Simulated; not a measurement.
# Simulated STM of Fe monolayer on Rh(100), started antiferromagnetic

Aim: Tersoff-Hamann images and vacuum spectra of Fe monolayer on Rh(100), started antiferromagnetic.

Method: plane-wave DFT, PBE, built-in PAW, in the first sound run; inputs show where later runs differ.

## (1) The structure

The cell holds 10 atoms: 8 Rh and 2 Fe. Cell: a = 3.800 Å, b = 3.800 Å, c = 24.520 Å, α = 90.0°, β = 90.0°, γ = 90.0°. Vacuum lies along c.

## (2) Relaxing the slab

The structure is relaxed first, because levels and dipoles at a surface follow the positions of the outer atoms.

input.yaml reads:

```yaml
crystal:
  lattice:
    - [3.8, 0.0, 0.0]
    - [0.0, 3.8, 0.0]
    - [0.0, 0.0, 24.5197183099]
  atoms:
    - { symbol: Rh, position: [0.0, 0.0, 0.3466597737] }
    - { symbol: Rh, position: [0.5, 0.5, 0.3466597737] }
    - { symbol: Rh, position: [0.0, 0.5, 0.424148429] }
    - { symbol: Rh, position: [0.5, 0.0, 0.424148429] }
    - { symbol: Rh, position: [0.0, 0.0, 0.5016370843] }
    - { symbol: Rh, position: [0.5, 0.5, 0.5016370843] }
    - { symbol: Rh, position: [0.0, 0.5, 0.5791257396] }
    - { symbol: Rh, position: [0.5, 0.0, 0.5791257396] }
    - { symbol: Fe, position: [0.0, 0.0, 0.6533402263], spin: 3.0 }
    - { symbol: Fe, position: [0.5, 0.5, 0.6533402263], spin: -3.0 }
magnetization:
  spin_polarized: true
kpoints:
  mp_grid: { grid: [7, 7, 1] }
hamiltonian:
  xc: pbe
scf:
  occupations: { method: fermi_dirac, width: 0.1 }
  convergence: { dr2_threshold: 1.0e-08 }
efield:
  axis: 3
  dipole_correction: true
  ramp_position: 0.97
  ramp_width: 0.06
relax:
  f_tol: 0.015
  max_steps: 90
  constraints: [{ sites: [0, 1, 2, 3] }]
output:
  write_potential: true
  write_density: true
  volumetric_format: npy
```

The run is started by

```console
$ dft run input.yaml --threads 4 --pin off --max-ram 6144MiB --backend cpu --events-out ev --progress --plain --runs-dir out
```

Numbers of over 12 decimals in the logs are rounded to 6 here.

What it wrote:

```text
Engine: dft, aarch64-unknown-linux-gnu
Pseudopotentials: kind: paw
Pseudopotential: Rh, paw, valence charge 17, recommended cutoff 420 eV (normal), Rh.paw
Pseudopotential: Fe, paw, valence charge 16, recommended cutoff 420 eV (normal), Fe.paw
Functional definition: PBE
  parameter kappa = 0.804
  parameter beta = 0.066725
  exchange = pbe_x(kappa = kappa, mu = beta*pi^2/3)
  correlation = pbe_c(beta = beta)
Crystal: 10 atoms, lattice volume = 354.065 Å³
Basis set: ecut = 420 eV, 6913 PW (Γ), exchange–correlation on 54×54×360 points (8 copies of the dense FFT grid, shifted against one another)
Bands: 105, of which v1, the nominal top of the filled ones, is band 84 counted from 1 (83 counted from 0)
Symmetry: 8 space group operations
k-points: 10 of 49
Non-local potential: Rh, projectors of the file, l = 0: 3, l = 1: 2, l = 2: 2, l = 3: 1
Non-local potential: Fe, projectors of the file, l = 0: 3, l = 1: 2, l = 2: 3, l = 3: 1
PAW form: soft (Blöchl's): semilocal exchange-correlation on the pseudo side does not see the compensation charge
PAW one-centre angular grid: Rh, 590 points (default); XC on 64 Gauss nodes
PAW one-centre angular grid: Fe, 590 points (default); XC on 64 Gauss nodes
Initial density: superposition of atomic densities (neutral atoms: chi_scale 0, normalization atom)
Starting moments: Σ|m| = 6 μB on 2 of 10 sites
Initial wavefunctions: pseudopotential atomic-orbital guess
Functional: x = pbe(κ = 0.804, μ = 0.219515), c = pbe(β = 0.066725)
SCF iter   1: F=—  HF=-60182.970546 eV  |F-HF|=—  |Δ(HF+E_count)|=         —  Δρ=3.32e-2 (↑3.32e-2 ↓3.32e-2)  dr2=2.70e1  dr2_m=2.13e-1  M=-0.000 μB ∫|m|=6.445 μB  β_m=0.30  ethr=3.10e-3  p=-0.000 e·Å  D=-1.85e-7 V/Å  ΔV_dip=0.00 eV  dr2_dipole=4.74e0  V_vac-E_F(+/−)=5.90/5.90 eV  ⟨swp⟩=7.7  Hψ=9125  notcnv=0  defer=28
Mixer restart at iter 1: flushing history
efield: sawtooth ramp at fractional position 0.9700 (set: `efield.ramp_position`, or a place that a band, a saddle search or an elastic batch's reference lends), width 0.0600; the density the first Hamiltonian is built on has a dipole p = -0.000 e·Å; the dipole correction subtracts the counter field D = -1.85e-7 V/Å, which shifts the + side's vacuum level by +0.00 eV against the − side's; the planar-averaged density in the ramp window peaks in size at 1.9e-5 e/Å³
preconditioner: auto → LDOS  [metal: Δε(μ)=0.026 eV  Ē_g=5.937 eV  σ=0.100 eV  W_gap=0.07  n_scr=90 (ndim 8)  ℏωp=18.5 eV  f_vac=0.552  D(μ)=14.00/eV (n_scr^D=132)]
spin=Collinear: LDOS preconditioning applied to the charge; magnetization (m = ρ↑ − ρ↓) channel mixes plain (no charge-response kernel on spin).
SCF iter   2: F=—  HF=-60179.646348 eV  |F-HF|=—  |Δ(HF+E_count)|=    3.32e0  Δρ=1.52e-2 (↑1.52e-2 ↓1.52e-2)  dr2=5.57e0  dr2_m=1.64e-1  M=0.000 μB ∫|m|=6.571 μB  β_m=0.38  ethr=3.10e-3  p=0.006 e·Å  D=3.13e-3 V/Å  ΔV_dip=-0.08 eV  dr2_dipole=1.10e0  V_vac-E_F(+/−)=5.53/5.61 eV  ⟨swp⟩=2.4  Hψ=3920  notcnv=0  defer=52
density mixer auto → msr1: a metal under ldos (density of states about μ 2.97 of a free-electron gas's, 90 screened modes)
SCF iter   3: F=—  HF=-60179.636530 eV  |F-HF|=—  |Δ(HF+E_count)|=   9.82e-3  Δρ=6.54e-3 (↑6.52e-3 ↓6.54e-3)  dr2=3.16e-1  dr2_m=5.42e-2  M=0.000 μB ∫|m|=6.715 μB  β_m=0.50  ethr=3.10e-3  p=0.020 e·Å  D=1.02e-2 V/Å  ΔV_dip=-0.25 eV  dr2_dipole=7.49e-3  V_vac-E_F(+/−)=5.11/5.36 eV  ⟨swp⟩=2.2  Hψ=3282  notcnv=0  defer=52
SCF iter   4: F=—  HF=-60179.737169 eV  |F-HF|=—  |Δ(HF+E_count)|=   1.01e-1  Δρ=3.21e-3 (↑3.21e-3 ↓3.21e-3)  dr2=1.64e-1  dr2_m=1.43e-2  M=0.000 μB ∫|m|=6.756 μB  β_m=0.75  ethr=1.88e-4  p=0.027 e·Å  D=1.36e-2 V/Å  ΔV_dip=-0.33 eV  dr2_dipole=4.55e-2  V_vac-E_F(+/−)=4.90/5.23 eV  ⟨swp⟩=2.4  Hψ=3637  notcnv=0  defer=50
SCF iter   5: F=—  HF=-60179.789360 eV  |F-HF|=—  |Δ(HF+E_count)|=         —  Δρ=3.04e-3 (↑3.03e-3 ↓3.04e-3)  dr2=9.38e-2  dr2_m=1.68e-3  M=-0.000 μB ∫|m|=6.802 μB  β_m=0.75  ethr=9.76e-5  p=0.044 e·Å  D=2.25e-2 V/Å  ΔV_dip=-0.55 eV  dr2_dipole=5.61e-4  V_vac-E_F(+/−)=4.60/5.15 eV  ⟨swp⟩=2.0  Hψ=3870  notcnv=0  defer=52
SCF iter   6: F=—  HF=-60179.771106 eV  |F-HF|=—  |Δ(HF+E_count)|=   1.83e-2  Δρ=7.91e-4 (↑7.80e-4 ↓7.91e-4)  dr2=2.35e-2  dr2_m=5.01e-4  M=-0.000 μB ∫|m|=6.797 μB  β_m=0.65  ethr=5.58e-5  p=0.041 e·Å  D=2.10e-2 V/Å  ΔV_dip=-0.51 eV  dr2_dipole=4.39e-3  V_vac-E_F(+/−)=4.57/5.08 eV  ⟨swp⟩=2.0  Hψ=3935  notcnv=0  defer=52
SCF iter   7: F=—  HF=-60179.771874 eV  |F-HF|=—  |Δ(HF+E_count)|=   7.68e-4  Δρ=4.46e-4 (↑4.46e-4 ↓4.45e-4)  dr2=6.80e-4  dr2_m=5.39e-4  M=-0.000 μB ∫|m|=6.782 μB  β_m=0.83  ethr=1.40e-5  p=0.043 e·Å  D=2.21e-2 V/Å  ΔV_dip=-0.54 eV  dr2_dipole=1.43e-4  V_vac-E_F(+/−)=4.52/5.06 eV  ⟨swp⟩=2.0  Hψ=3085  notcnv=0  defer=52
SCF iter   8: F=—  HF=-60179.772329 eV  |F-HF|=—  |Δ(HF+E_count)|=   4.56e-4  Δρ=1.98e-4 (↑1.98e-4 ↓1.97e-4)  dr2=6.43e-4  dr2_m=9.36e-5  M=-0.000 μB ∫|m|=6.776 μB  β_m=0.91  ethr=4.05e-7  p=0.044 e·Å  D=2.27e-2 V/Å  ΔV_dip=-0.56 eV  dr2_dipole=1.76e-4  V_vac-E_F(+/−)=4.50/5.05 eV  ⟨swp⟩=3.4  Hψ=4295  notcnv=0  defer=52
SCF iter   9: F=—  HF=-60179.772490 eV  |F-HF|=—  |Δ(HF+E_count)|=   1.61e-4  Δρ=2.44e-4 (↑2.42e-4 ↓2.44e-4)  dr2=8.30e-4  dr2_m=7.62e-5  M=-0.000 μB ∫|m|=6.773 μB  β_m=0.67  ethr=3.83e-7  p=0.045 e·Å  D=2.31e-2 V/Å  ΔV_dip=-0.57 eV  dr2_dipole=2.93e-6  V_vac-E_F(+/−)=4.48/5.04 eV  ⟨swp⟩=2.0  Hψ=4016  notcnv=0  defer=52
SCF iter  10: F=—  HF=-60179.772353 eV  |F-HF|=—  |Δ(HF+E_count)|=   1.37e-4  Δρ=5.51e-5 (↑5.46e-5 ↓5.51e-5)  dr2=1.98e-5  dr2_m=8.25e-6  M=-0.000 μB ∫|m|=6.773 μB  β_m=0.71  ethr=3.83e-7  p=0.045 e·Å  D=2.31e-2 V/Å  ΔV_dip=-0.57 eV  dr2_dipole=6.34e-6  V_vac-E_F(+/−)=4.48/5.04 eV  ⟨swp⟩=2.0  Hψ=3057  notcnv=0  defer=52
SCF iter  11: F=—  HF=-60179.772355 eV  |F-HF|=—  |Δ(HF+E_count)|=   1.39e-6  Δρ=1.85e-5 (↑1.80e-5 ↓1.85e-5)  dr2=1.83e-6  dr2_m=8.53e-7  M=-0.000 μB ∫|m|=6.773 μB  β_m=0.70  ethr=1.18e-8  p=0.045 e·Å  D=2.32e-2 V/Å  ΔV_dip=-0.57 eV  dr2_dipole=8.51e-9  V_vac-E_F(+/−)=4.48/5.04 eV  ⟨swp⟩=2.1  Hψ=3001  notcnv=0  defer=52
SCF iter  12: F=—  HF=-60179.772355 eV  |F-HF|=—  |Δ(HF+E_count)|=   4.22e-7  Δρ=7.21e-6 (↑7.21e-6 ↓7.04e-6)  dr2=7.12e-7  dr2_m=8.67e-8  M=-0.000 μB ∫|m|=6.774 μB  β_m=0.78  ethr=1.09e-9  p=0.045 e·Å  D=2.32e-2 V/Å  ΔV_dip=-0.57 eV  dr2_dipole=2.35e-7  V_vac-E_F(+/−)=4.47/5.04 eV  ⟨swp⟩=2.2  Hψ=3675  notcnv=0  defer=52
[...]
SCF iter   4: F=—  HF=-60179.952450 eV  |F-HF|=—  |Δ(HF+E_count)|=   3.85e-5  Δρ=1.15e-4 (↑1.15e-4 ↓1.15e-4)  dr2=1.06e-5  dr2_m=3.85e-5  M=-0.000 μB ∫|m|=6.611 μB  β_m=0.63  ethr=1.85e-7  p=0.051 e·Å  D=2.61e-2 V/Å  ΔV_dip=-0.64 eV  dr2_dipole=1.91e-9  V_vac-E_F(+/−)=4.40/5.04 eV  ⟨swp⟩=2.2  Hψ=3960  notcnv=0  defer=50
SCF iter   5: F=—  HF=-60179.952471 eV  |F-HF|=—  |Δ(HF+E_count)|=   2.08e-5  Δρ=4.31e-5 (↑4.30e-5 ↓4.31e-5)  dr2=8.38e-6  dr2_m=3.80e-6  M=-0.000 μB ∫|m|=6.611 μB  β_m=0.60  ethr=6.30e-9  p=0.051 e·Å  D=2.61e-2 V/Å  ΔV_dip=-0.64 eV  dr2_dipole=5.14e-7  V_vac-E_F(+/−)=4.40/5.04 eV  ⟨swp⟩=3.0  Hψ=4770  notcnv=0  defer=50
SCF iter   6: F=—  HF=-60179.952469 eV  |F-HF|=—  |Δ(HF+E_count)|=   1.52e-6  Δρ=7.69e-6 (↑7.59e-6 ↓7.69e-6)  dr2=1.74e-6  dr2_m=9.79e-8  M=-0.000 μB ∫|m|=6.611 μB  β_m=0.65  ethr=4.99e-9  p=0.051 e·Å  D=2.62e-2 V/Å  ΔV_dip=-0.64 eV  dr2_dipole=6.92e-7  V_vac-E_F(+/−)=4.40/5.04 eV  ⟨swp⟩=2.0  Hψ=3940  notcnv=0  defer=50
SCF iter   7: F=—  HF=-60179.952469 eV  |F-HF|=—  |Δ(HF+E_count)|=   1.90e-7  Δρ=3.94e-6 (↑3.93e-6 ↓3.94e-6)  dr2=2.90e-7  dr2_m=2.21e-8  M=0.000 μB ∫|m|=6.611 μB  β_m=0.60  ethr=1.04e-9  p=0.051 e·Å  D=2.62e-2 V/Å  ΔV_dip=-0.64 eV  dr2_dipole=4.02e-8  V_vac-E_F(+/−)=4.40/5.04 eV  ⟨swp⟩=2.1  Hψ=2927  notcnv=0  defer=50
SCF iter   8: F=—  HF=-60179.952469 eV  |F-HF|=—  |Δ(HF+E_count)|=   3.14e-8  Δρ=2.25e-6 (↑2.25e-6 ↓2.23e-6)  dr2=1.93e-8  dr2_m=1.15e-8  M=0.000 μB ∫|m|=6.611 μB  β_m=0.62  ethr=1.73e-10  p=0.051 e·Å  D=2.62e-2 V/Å  ΔV_dip=-0.64 eV  dr2_dipole=6.25e-10  V_vac-E_F(+/−)=4.40/5.04 eV  ⟨swp⟩=2.1  Hψ=3285  notcnv=0  defer=50
SCF iter   9: F=—  HF=-60179.952469 eV  |F-HF|=—  |Δ(HF+E_count)|=   1.10e-8  Δρ=6.76e-7 (↑6.76e-7 ↓6.71e-7)  dr2=3.04e-8  dr2_m=7.52e-10  M=0.000 μB ∫|m|=6.611 μB  β_m=0.62  ethr=1.15e-11  p=0.051 e·Å  D=2.62e-2 V/Å  ΔV_dip=-0.64 eV  dr2_dipole=1.17e-8  V_vac-E_F(+/−)=4.40/5.04 eV  ⟨swp⟩=3.0  Hψ=4489  notcnv=0  defer=50
SCF iter  10: F=—  HF=-60179.952469 eV  |F-HF|=—  |Δ(HF+E_count)|=   1.66e-9  Δρ=2.91e-7 (↑2.91e-7 ↓2.91e-7)  dr2=3.06e-9  dr2_m=2.03e-10  M=0.000 μB ∫|m|=6.611 μB  β_m=0.69  ethr=1.15e-11  p=0.051 e·Å  D=2.62e-2 V/Å  ΔV_dip=-0.64 eV  dr2_dipole=1.33e-9  V_vac-E_F(+/−)=4.40/5.04 eV  ⟨swp⟩=1.8  Hψ=2206  notcnv=0  defer=50
SCF iter  11: F=—  HF=-60179.952469 eV  |F-HF|=—  |Δ(HF+E_count)|=   3.11e-9  Δρ=8.28e-7 (↑7.71e-7 ↓8.28e-7)  dr2=2.85e-8  dr2_m=3.39e-10  M=-0.000 μB ∫|m|=6.611 μB  β_m=0.63  ethr=1.82e-12  p=0.051 e·Å  D=2.62e-2 V/Å  ΔV_dip=-0.64 eV  dr2_dipole=9.14e-9  V_vac-E_F(+/−)=4.40/5.04 eV  ⟨swp⟩=2.1  Hψ=3876  notcnv=0  defer=50
SCF iter  12: F=-60179.952469 eV  HF=-60179.952469 eV  |F-HF|=1.06e-8  |Δ(HF+E_count)|=  1.89e-10  Δρ=4.68e-7 (↑4.52e-7 ↓4.68e-7)  dr2=8.15e-9  dr2_m=2.67e-10  M=0.000 μB ∫|m|=6.611 μB  ethr=1.82e-12  p=0.051 e·Å  D=2.62e-2 V/Å  ΔV_dip=-0.64 eV  dr2_dipole=2.92e-9  V_vac-E_F(+/−)=4.40/5.04 eV  ⟨swp⟩=6.7  Hψ=11406  notcnv=0
SCF 4 converged in 12 iterations: F = -60179.952469 eV  dr2 = 8.15e-9
relax step   4: F+E_penalty+E_count = -60179.95246936 eV  Δ(F+E_penalty+E_count) = -2.744e-3 eV  max|allowed force component| = 1.159e-2 eV/Å  Δτ_max = 0.0244 Å  (12 SCF iters, accepted)
NSCF: frozen V_eff on 10 k-points
the band table was solved once a step of the walk had ended and its energy, with any forces and stress, was formed, with the checks that follow a solve (10447 applications of the Hamiltonian). They found nothing against the state; the energy, forces and stress were not computed again (output.eigenvalues in the input reference)
WARN: The output density's exchange-correlation potential varies sharply where the density is thin. Do not read a vacuum level from v_tot or v_xc, or from such a field of the output density. On a cell that repeats whose density bears no net charge and no dipole along the vacuum's axis use v_es (v_loc + v_h of the components); under efield.dipole_correction with no amplitude use v_es + v_field, which holds any externa [...]
SCF converged after 12 iterations
Magnetization: 0.0000 μB (84.0000 up, 84.0000 down)
Absolute magnetization: 6.6080 μB (∫|ρ↑−ρ↓|, with the PAW one-centre terms)
Spin contamination: 3.2191 ħ² per cell (⟨S²⟩ above its minimum at these occupations)
Per-site moments (μB) at R_I (Å): [(0.011805, 1.108390), (-0.011805, 1.108390), (7.347828497009584e-10, 1.108390), (7.347831864610353e-10, 1.108390), (-0.090441, 1.108390), (0.090441, 1.108390), (3.665258222759428e-8, 1.041908), (3.66525827255624e-8, 1.041908), (2.872470, 1.041908), (-2.872470, 1.041908)]
Free energy (F): -60179.952469 eV
Harris-Foulkes:  -60179.952469 eV  (|F-HF|=1.06e-8)
Internal energy: -60179.474553 eV  (E = F + TS)
E sigma→0 (E₀):  -60179.713511 eV
Entropy (-TS):   -0.477916 eV (-47.792 meV/atom)
Fermi energy:    5.292880 eV
Dipole field:    D = 0.026131 V/Å  (p = 0.051131 e·Å, saw-weighted, corrected)
Work function:   Φ+ = 4.3960 eV   Φ− = 5.0368 eV
Levels:          The Fermi level and band energies are counted from a zero that moves with the ramp; work functions are not
--- Per-component energies (eV) ---
  E_band       = -3838.601466
  E_kinetic    = 5273.525669
  E_local      = -296233.693049  (includes V_loc(G=0)·N_el)
  E_nonlocal   = 3289.231848
  E_hartree    = 144565.221919
  E_xc         = -2002.039385
  E_vxc        = -2519.818676  (∫ρ·V_xc dr)
  E_paw        = -31435.197744  (= ΣΔE_a)
  E_vpaw       = -2778.310664  (= ΣTr[D̂ρ^β])
  E_aug_tail   = 0.008617  (compensation charges beyond the density's cutoff)
  E_efield     = 0.000668  (sawtooth field / dipole correction)
  E_vefield    = 0.000601  (∫n·V_field dr)
  E_ewald      = 116363.466903
  E_smearing   = -0.477916  (= −TS)
  E_closure    = 0.000000  (closes the sum)
  Σ components = -60179.952469   (vs F -60179.952469, Δ=0.00e0)
--- Forces (eV/Å), atoms counted from 1 ---
  atom   1  Rh     0.00000000     0.00000000     0.28027323
  atom   2  Rh     0.00000000     0.00000000     0.28027316
  atom   3  Rh    -0.00000000     0.00000000    -0.28135031
  atom   4  Rh    -0.00000000     0.00000000    -0.28135031
  atom   5  Rh     0.00000000    -0.00000000     0.00820082
  atom   6  Rh     0.00000000     0.00000000     0.00820076
  atom   7  Rh    -0.00000000     0.00000000    -0.01158541
  atom   8  Rh    -0.00000000    -0.00000000    -0.01158541
  atom   9  Fe     0.00000000     0.00000000     0.00448568
  atom  10  Fe     0.00000000     0.00000000     0.00448526
  max |Σ_I F_I| component: 4.75e-5 eV/Å
--- Band table (eV; the first three rows and the last of 20) ---
  k-point 0 ↑: bands = [... 80 lower, 5.5049, 5.5215, 5.7627, 5.7627, 5.8774, 6.0012, 6.0487, 6.1123, ... 17 higher]
  k-point 1 ↑: bands = [... 80 lower, 5.3869, 5.3999, 5.4982, 5.5744, 5.7009, 5.7243, 5.8673, 5.9721, ... 17 higher]
  k-point 2 ↑: bands = [... 80 lower, 4.7809, 5.0113, 5.1394, 5.2269, 5.2558, 5.3436, 5.5133, 5.5951, ... 17 higher]
  k-point 9 ↓: bands = [... 80 lower, 4.9798, 5.1851, 5.3101, 5.4241, 5.4518, 5.6629, 5.6747, 5.8497, ... 17 higher]
--- Relaxed structure (4 steps of the walk, 4 accepted, 0 SCFs on fresh bases) ---
  F+E_penalty+E_count = -60179.95246936 eV   max|allowed force component| = 1.159e-2 eV/Å
  atoms:
    - { symbol: Rh, position: [0.0, 0.0, 0.3466597737] }
    - { symbol: Rh, position: [0.500000, 0.500000, 0.3466597737] }
    - { symbol: Rh, position: [0.0, 0.500000, 0.424148] }
    - { symbol: Rh, position: [0.500000, 0.0, 0.424148] }
    - { symbol: Rh, position: [5.032319278808855e-19, 0.0, 0.502038] }
    - { symbol: Rh, position: [0.500000, 0.500000, 0.502038] }
    - { symbol: Rh, position: [6.269168328495619e-18, 0.500000, 0.584126] }
    - { symbol: Rh, position: [0.500000, 0, 0.584126] }
    - { symbol: Fe, position: [-1.6778127449402334e-18, 0.0, 0.652002] }
    - { symbol: Fe, position: [0.500000, 0.500000, 0.652002] }
```

It took 2.7 min on 4 threads of Arm Neoverse V1, shared host; peak memory 1.3 GiB; 10 min of CPU time.

Relaxation path:

```csv
step,energy less that of the first step (eV),largest force component (eV/Å)
1,0.0000,1.2746
2,-0.1590,0.2938
3,-0.1774,0.1251
4,-0.1801,0.0116
```

Forces are held to the 8 operations that the run works with; a distortion that breaks them can't arise in this run.

The atoms that moved most (Å):

```csv
atom,dx,dy,dz,length
Rh7,0.000,0.000,0.123,0.123
Rh8,0.000,0.000,0.123,0.123
Fe9,0.000,0.000,-0.033,0.033
Fe10,0.000,0.000,-0.033,0.033
Rh6,0.000,0.000,0.010,0.010
Rh5,0.000,0.000,0.010,0.010
```

The relaxed structure:

```cif
data_structure
_symmetry_space_group_name_H-M 'P 1'
_symmetry_Int_Tables_number 1
_cell_length_a 3.8000
_cell_length_b 3.8000
_cell_length_c 24.5197
_cell_angle_alpha 90.000
_cell_angle_beta 90.000
_cell_angle_gamma 90.000
_cell_volume 354.06
loop_
_atom_site_label
_atom_site_type_symbol
_atom_site_fract_x
_atom_site_fract_y
_atom_site_fract_z
_atom_site_occupancy
Rh1 Rh 0.00000 0.00000 0.34666 1
Rh2 Rh 0.50000 0.50000 0.34666 1
Rh3 Rh 0.00000 0.50000 0.42415 1
Rh4 Rh 0.50000 0.00000 0.42415 1
Rh5 Rh 0.00000 0.00000 0.50204 1
Rh6 Rh 0.50000 0.50000 0.50204 1
Rh7 Rh 0.00000 0.50000 0.58413 1
Rh8 Rh 0.50000 0.00000 0.58413 1
Fe9 Fe 0.00000 0.00000 0.65200 1
Fe10 Fe 0.50000 0.50000 0.65200 1
```

This step gave:

```yaml
energy_at_zero_smearing: -60179.7135 eV
work_function_upper_face: 4.396 eV
work_function_lower_face: 5.037 eV
dipole_along_the_normal: 0.05113 e·Å
step_between_the_vacuum_levels: -0.6407 eV
```

Site moment by atom:

```
atom  site moment (μB)
 Rh1              0.01
 Rh2             -0.01
 Rh3              0.00
 Rh4              0.00
 Rh5             -0.09
 Rh6              0.09
 Rh7              0.00
 Rh8              0.00
 Fe9              2.87
Fe10             -2.87
```

The relaxation took 4 steps and lowered the energy by 0.18 eV; the largest force on the free atoms ends at 0.012 eV/Å.

The work function of the upper face is 4.40 eV.

(Continued in part 2 of 3.)

[Logs are printed without paths, hosts, clocks, repeated set-up lines and the standing remarks that a program may print on its own settings, such as how far it seeks lower states.]

[Hosts, paths, dates, database ids (printed as entryN), source tags and the programs' standing remarks are cut or masked in the printed files.]
